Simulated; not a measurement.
# Scatterers in a linear W chain, part 2 of 5

Wanted: T(E), conductance and thermopower of the chain with each of a few defects.

DFT PBE, plane waves, PAW; relaxation of a chain's period (the session's first sound run).

So far. Step 2 (Relaxation of atoms and period): The cell's length comes to 2.293 Å with no moment. That is -24 % against the start, more than a small adjustment.

### 3. The perfect wire

This step: DFT PBE, plane waves, PAW; channels and complex bands of a perfect chain.

At the relaxed period the Bloch states of the perfect chain are found at each energy: those that move forward count the open channels, and those that decay describe how a disturbance dies away inside the wire itself. An energy step of 0.035 eV is under the 0.039 eV that the program asks for its thermal average at 300 K.

The input, input.yaml:

```yaml
crystal:
  lattice:
    - [7.5, 0.0, 0.0]
    - [0.0, 7.5, 0.0]
    - [0.0, 0.0, 2.293046957]
  atoms:
    - { symbol: W, position: [0.5, 0.5, 0.0] }
kpoints:
  mp_grid: { grid: [1, 1, 35] }
scf:
  occupations: { method: fermi_dirac, width: 0.05 }
hamiltonian:
  xc: pbe
output:
  transmission:
    e_range: [-2, 2]
    de: 0.035
    kmesh: [1, 1]
    reduced_basis: true
    leads: [[0, 0]]
```

On the command line:

```console
dft run input.yaml --threads 4 --pin off --max-ram 8192MiB --backend cpu --events-out ev --progress --plain --runs-dir out
```

Numbers of over 12 decimals in the logs are rounded to 6 here.

What it wrote:

```text
[...]
Crystal: 1 atoms, lattice volume = 128.984 Å³
Basis set: ecut = 420 eV, 2511 PW (Γ)
Bands: 11, of which v1, the nominal top of the filled ones, is band 7 counted from 1 (6 counted from 0)
Symmetry: 16 space group operations
[...]
k-points: 18 of 35
[...]
SCF iter   1: F=—  HF=-10379.105027 eV  |F-HF|=—  |Δ(HF+E_count)|=         —  Δρ=5.66e-3  dr2=2.96e-2  ethr=1.77e-3  ⟨swp⟩=6.1  Hψ=1264  notcnv=0
[...]
SCF iter   7: F=-10379.136836 eV  HF=-10379.136836 eV  |F-HF|=8.91e-11  |Δ(HF+E_count)|=   5.56e-8  Δρ=2.14e-6  dr2=9.50e-9  ethr=7.14e-10  ⟨swp⟩=5.2  Hψ=816  notcnv=0
SCF 1 converged in 7 iterations: F = -10379.136836 eV  dr2 = 9.50e-9
[...]
transmission: 3 of 18 steps passed
transmission: 6 of 18 steps passed
[...]
transmission: 18 of 18 steps passed
SCF converged after 7 iterations
Free energy (F): -10379.136836 eV
[...]
Internal energy: -10379.120605 eV  (E = F + TS)
E sigma→0 (E₀):  -10379.128720 eV
Entropy (-TS):   -0.016231 eV (-16.231 meV/atom)
Fermi energy:    -1.252873 eV
[...]
--- Band table (eV; the first three rows and the last of 18) ---
  k-point 0: bands = [... 3 lower, -37.3935, -6.4774, -3.4388, -1.9823, -1.9546, 0.7879, 0.7879, 2.9434]
  k-point 1: bands = [... 3 lower, -37.4294, -6.3903, -3.4154, -1.9670, -1.9395, 0.7652, 0.7652, 2.9661]
  k-point 2: bands = [... 3 lower, -37.5352, -6.1319, -3.3450, -1.9214, -1.8942, 0.6895, 0.6895, 3.0342]
  k-point 17: bands = [... 3 lower, -38.9790, -4.5147, -4.5147, 0.4590, 0.4622, 0.9329, 4.2434, 7.9764]
--- Transmission ---
  basis      : 497 plane waves across, 3 finite elements along
  points     : 1, standing for a mesh of 1 x 1
  filling    : by the input's occupations and mesh, since the crystals that have channels conduct as metals do. If one of these is a semiconductor, that mesh has misplaced its level
  energies   : 115 from -2.000000 to 1.990000 eV about the Fermi level, 0.035000 eV apart; the leads are filled to 0.000000 eV, and channels, transmission and decay are at -0.005000 eV
  crystal 0  : W1, at the sites [0, 0], period 2.2930 Å: whole cells are its period
    offset         : up to 0.0000 Å between an atom of the period and one for which it stands
    filled         : 26.1 meV over the level at which it is neutral
    channels       : 6.000000e0 a spin
    conductance    : 8.2646e14 S/m² at 300 K; may be off by some 0.0 % by where its bands' edges are placed, 0.0 % from the distance to neutral
```

It took 6 s on 4 threads of Intel Xeon Platinum 8488C (Sapphire Rapids), shared host; peak memory 0.52 GiB.

Reading the cycles: dr2 is the Hartree energy of the density residual (eV), the measure of convergence; HF is the Harris–Foulkes estimate of the energy, which meets the free energy F at convergence.

This step gave:

```
energy at zero smearing                                  : -10379.1287 eV
channels at the energy nearest the Fermi level, one spin : 6
conductance of the lead as this run defines it           : 6.000 G₀
band gap                                                 : 0 eV
```

Table of open channels of the lead, one spin by energy, zero at the Fermi level:

| energy (eV) | open channels of the lead, one spin |
| --- | --- |
| -2.000 | 4 |
| -1.790 | 4 |
| -1.615 | 4 |
| -1.405 | 4 |
| -1.195 | 4 |
| -0.985 | 4 |
| -0.810 | 4 |
| -0.600 | 6 |
| -0.390 | 6 |
| -0.215 | 6 |
| -0.005 | 6 |
| 0.205 | 6 |
| 0.415 | 6 |
| 0.590 | 6 |
| 0.800 | 6 |
| 1.010 | 6 |
| 1.185 | 6 |
| 1.395 | 6 |
| 1.605 | 6 |
| 1.815 | 4 |

The slowest values at each energy, most degenerate partners merged, listed up to 1.5 1/Å. The Im kz of the slowest decaying states by energy, zero at the Fermi level:

| energy (eV) | decay 1 (Å⁻¹) | decay 2 (Å⁻¹) | decay 3 (Å⁻¹) | decay 4 (Å⁻¹) |
| --- | --- | --- | --- | --- |
| -2.0000 | 0.686 | 0.696 | 1.20 | 1.29 |
| -1.7550 | 0.621 | 0.631 | 1.17 | 1.26 |
| -1.5100 | 0.545 | 0.557 | 1.14 | 1.23 |
| -1.2650 | 0.455 | 0.468 | 1.11 | 1.21 |
| -0.9850 | 0.317 | 0.335 | 1.08 | 1.18 |
| -0.7400 | 0.0648 | 0.124 | 1.05 | 1.15 |
| -0.4950 | 1.01 | 1.12 | 1.29 | 1.45 |
| -0.2500 | 0.980 | 1.09 | 1.27 | 1.42 |
| -0.0050 | 0.944 | 1.06 | 1.24 | 1.40 |
| 0.2400 | 0.907 | 1.03 | 1.21 | 1.38 |
| 0.4850 | 0.867 | 0.997 | 1.19 | 1.36 |
| 0.7650 | 0.819 | 0.959 | 1.15 | 1.33 |
| 1.0100 | 0.774 | 0.924 | 1.12 | 1.30 |
| 1.2550 | 0.725 | 0.888 | 1.09 | 1.28 |
| 1.5000 | 0.670 | 0.851 | 1.06 | 1.25 |
| 1.7450 | 0.0735 | 0.0778 | 0.605 | 0.811 |

By hand: the program gives 8.2646 × 10^14 S/m² over the cell's cross-section of 56.25 Å² = 5.625 × 10^-19 m², so one cell conducts 4.649 × 10^-4 S. Divided by G0 = 2e²/h = 7.748 × 10^-5 S this is 6.00 G0, a resistance of 2.15 kΩ.

At the computed energy nearest the Fermi level there are 6 channels a spin, and the thermal average gives 6.00 G₀.

### 4. Relaxing the junction

This step: DFT PBE, plane waves, PAW; relaxation of a junction in a chain, ends held.

System of this step: linear W chain, NO placed at the side, top site. The cell holds 14 atoms: 12 W, 1 N and 1 O. Cell: a = 7.500 Å, b = 7.500 Å, c = 27.517 Å, α = 90.0°, β = 90.0°, γ = 90.0°. Regions: held atoms, 7 atoms (7 W); free atoms, 7 atoms (5 W, 1 N and 1 O). Vacuum lies along a and b. The structure's axis is c.

7 atoms at the defect are free to relax, while 7 stay where the perfect chain has them, so that the ends still repeat as a lead.

The input, input.yaml:

```yaml
crystal:
  lattice:
    - [7.5, 0.0, 0.0]
    - [0.0, 7.5, 0.0]
    - [0.0, 0.0, 27.5165634843]
  atoms:
    - { symbol: W, position: [0.5, 0.5, 0.0] }
    - { symbol: W, position: [0.5, 0.5, 0.083333333] }
    - { symbol: W, position: [0.5, 0.5, 0.166666667] }
    - { symbol: W, position: [0.5, 0.5, 0.25] }
    - { symbol: W, position: [0.5, 0.5, 0.333333333] }
    - { symbol: W, position: [0.5, 0.5, 0.416666667] }
    - { symbol: W, position: [0.5, 0.5, 0.5] }
    - { symbol: W, position: [0.5, 0.5, 0.583333333] }
    - { symbol: W, position: [0.5, 0.5, 0.666666667] }
    - { symbol: W, position: [0.5, 0.5, 0.75] }
    - { symbol: W, position: [0.5, 0.5, 0.833333333] }
    - { symbol: W, position: [0.5, 0.5, 0.916666667] }
    - { symbol: "N", position: [0.5, 0.801346667, 0.5], spin: 0.3 }
    - { symbol: O, position: [0.5, 0.957346667, 0.518170874], spin: 0.3 }
magnetization:
  spin_polarized: true
kpoints:
  mp_grid: { grid: [1, 1, 3] }
scf:
  occupations: { method: fermi_dirac, width: 0.05 }
hamiltonian:
  xc: pbe
relax:
  constraints: [{ sites: [0, 1, 2, 3, 9, 10, 11] }]
  f_tol: 0.03
  max_steps: 40
```

What it wrote:

```text
Engine: dft, x86_64-unknown-linux-gnu
Pseudopotentials: kind: paw
Pseudopotential: W, paw, valence charge 14, recommended cutoff 420 eV (normal), W.paw
Pseudopotential: N, paw, valence charge 5, recommended cutoff 420 eV (normal), N.paw
Pseudopotential: O, paw, valence charge 6, recommended cutoff 420 eV (normal), O.paw
Functional definition: PBE
  parameter kappa = 0.804
  parameter beta = 0.066725
  exchange = pbe_x(kappa = kappa, mu = beta*pi^2/3)
  correlation = pbe_c(beta = beta)
Crystal: 14 atoms, lattice volume = 1547.807 Å³
Basis set: ecut = 420 eV, 30307 PW (Γ), exchange–correlation on 108×108×384 points (8 copies of the dense FFT grid, shifted against one another)
Bands: 108, of which v1, the nominal top of the filled ones, is band 90 counted from 1 (89 counted from 0)
Symmetry: 2 space group operations
Space group: Pm (ITA 6), of the structure as read, at distance tolerance 1.2e-4 Å
Magnetic group: BNS 6.18 (UNI 25), of the structure as read, at distance tolerance 1.2e-4 Å
k-points: 2 of 3 (time reversal used)
Non-local potential: W, projectors of the file, l = 0: 3, l = 1: 2, l = 2: 2, l = 3: 1
Non-local potential: N, projectors of the file, l = 0: 2, l = 1: 2, l = 2: 1
Non-local potential: O, projectors of the file, l = 0: 2, l = 1: 2, l = 2: 1
PAW form: soft (Blöchl's): semilocal exchange-correlation on the pseudo side does not see the compensation charge
PAW one-centre angular grid: W, 590 points (default); XC on 64 Gauss nodes
PAW one-centre angular grid: N, 110 points (default); XC on 64 Gauss nodes
PAW one-centre angular grid: O, 110 points (default); XC on 64 Gauss nodes
Initial density: superposition of atomic densities (neutral atoms: chi_scale 0, normalization atom)
Starting moments: Σ|m| = 0.6 μB on 2 of 14 sites
Initial wavefunctions: pseudopotential atomic-orbital guess
Functional: x = pbe(κ = 0.804, μ = 0.219515), c = pbe(β = 0.066725)
SCF iter   1: F=—  HF=-125504.783486 eV  |F-HF|=—  |Δ(HF+E_count)|=         —  Δρ=1.65e-2 (↑1.65e-2 ↓1.59e-2)  dr2=2.83e1  dr2_m=6.81e-2  M=0.187 μB ∫|m|=0.306 μB  β_m=0.30  ethr=3.10e-3  ⟨swp⟩=6.0  Hψ=1607  notcnv=0
Mixer restart at iter 1: flushing history
preconditioner: auto → LDOS  [metal: Δε(μ)=0.007 eV  Ē_g=3.379 eV  σ=0.050 eV  W_gap=0.04  n_scr=180 (ndim 8)  ℏωp=8.5 eV  f_vac=0.595  D(μ)=32.83/eV (n_scr^D=204)]
spin=Collinear: LDOS preconditioning applied to the charge; magnetization (m = ρ↑ − ρ↓) channel mixes plain (no charge-response kernel on spin).
SCF iter   2: F=—  HF=-125501.075707 eV  |F-HF|=—  |Δ(HF+E_count)|=    3.71e0  Δρ=9.98e-3 (↑9.98e-3 ↓9.47e-3)  dr2=1.17e1  dr2_m=3.11e-2  M=0.207 μB ∫|m|=0.354 μB  β_m=0.50  ethr=3.10e-3  ⟨swp⟩=2.8  Hψ=745  notcnv=0
[...]
Step failed. What follows is not a result of the run: it is the report of the last solve that finished, which converged after 37 SCF iterations.
Magnetization: 1.1776 μB (90.0888 up, 88.9112 down)
Absolute magnetization: 13.7265 μB (∫|ρ↑−ρ↓|, with the PAW one-centre terms)
Spin contamination: 4.2774 ħ² per cell (⟨S²⟩ above its minimum at these occupations)
Per-site moments (μB) at R_I (Å): [(0.335314, 0.945882), (0.324701, 0.945882), (-0.916396, 0.945882), (1.460192, 0.945882), (0.116919, 0.879886), (-0.147915, 0.879886), (0.135264, 0.799098), (-0.248930, 0.942153), (0.169409, 0.877503), (-0.969315, 0.945882), (0.944221, 0.945882), (-0.840279, 0.945882), (-0.038790, 0.526787), (-0.037206, 0.526787)]
Free energy (F): -125508.776435 eV
Harris-Foulkes:  -125508.776435 eV  (|F-HF|=5.30e-8)
Internal energy: -125508.731657 eV  (E = F + TS)
E sigma→0 (E₀):  -125508.754046 eV
Entropy (-TS):   -0.044779 eV (-3.198 meV/atom)
Fermi energy:    -0.734600 eV
--- Per-component energies (eV) ---
  E_band       = -4873.098465
  E_kinetic    = 5661.284014
  E_local      = -46073.407320  (includes V_loc(G=0)·N_el)
  E_nonlocal   = 169.856797
  E_hartree    = 19948.290294
  E_xc         = -3278.881997
  E_vxc        = -2958.080999  (∫ρ·V_xc dr)
  E_paw        = -103049.985153  (= ΣΔE_a)
  E_vpaw       = -1569.343297  (= ΣTr[D̂ρ^β])
  E_aug_tail   = 0.001748  (compensation charges beyond the density's cutoff)
  E_ewald      = 1114.109961
  E_smearing   = -0.044779  (= −TS)
  E_closure    = 0.000000  (closes the sum)
  Σ components = -125508.776435   (vs F -125508.776435, Δ=0.00e0)
--- Forces (eV/Å), atoms counted from 1 ---
  atom   1  W      0.00000000     0.03396428     1.03286549
  atom   2  W      0.00000000    -0.03197556    -1.99514978
  atom   3  W      0.00000000     0.02635733     3.02505058
  atom   4  W      0.00000000    -0.01010702    -1.64436373
  atom   5  W      0.00000000    -0.15744813     0.50606625
  atom   6  W      0.00000000     0.01163746     0.14187008
  atom   7  W      0.00000000     0.23484041    -0.10677486
  atom   8  W      0.00000000    -0.02737404    -0.18518298
  atom   9  W      0.00000000     0.06080737     0.37747811
  atom  10  W      0.00000000    -0.27167125    -0.46580006
  atom  11  W      0.00000000     0.17407984    -1.43963560
  atom  12  W      0.00000000     0.01079686     0.75717814
  atom  13  N      0.00000000    -0.10002944    -0.32594426
  atom  14  O      0.00000000     0.04612724     0.32231656
  max |Σ_I F_I| component: 2.61e-5 eV/Å
--- Band table (eV) ---
  k-point 0 ↑: bands = [... 86 lower, -1.1688, -1.1050, -1.0370, -1.0087, -0.6022, -0.5586, -0.3798, -0.3580, ... 14 higher]
  k-point 1 ↑: bands = [... 86 lower, -1.1690, -1.1048, -1.0370, -1.0038, -0.6027, -0.5583, -0.3798, -0.3580, ... 14 higher]
  k-point 0 ↓: bands = [... 86 lower, -1.0195, -0.9663, -0.8470, -0.5277, -0.3247, -0.2995, -0.2938, -0.1810, ... 14 higher]
  k-point 1 ↓: bands = [... 86 lower, -1.0178, -0.9660, -0.8534, -0.5110, -0.3242, -0.2995, -0.2941, -0.1814, ... 14 higher]
End of that report.
Error: geometry relaxation did not converge after 40 steps: max|allowed force component| = 5.06e-1 eV/Å (threshold 3.0e-2). Raise `relax.max_steps` over both its present limit and 40, loosen `relax.f_tol`, or start from a geometry closer to equilibrium. Where this run's directory can be resumed (`checkpoint.write`), a resume goes on for up to `relax.max_steps` more
```

Wall time 24 min (4 threads); peak memory 3.8 GiB.

No converged result was reached; the numbers in the log don't describe the system.

The program's message: “Error: geometry relaxation did not converge after 40 steps: max|allowed force component| = 5.06e-1 eV/Å (threshold 3.0e-2). Raise `relax.max_steps` over both its present limit and 40, loosen `relax.f_ …”

(Continued in part 3 of 5.)

[Logs are printed without paths, hosts, clocks, repeated set-up lines and the standing remarks that a program may print on its own settings, such as how far it seeks lower states.]

[Hosts, paths, dates, database ids (printed as entryN), source tags and the programs' standing remarks are cut or masked in the printed files.]
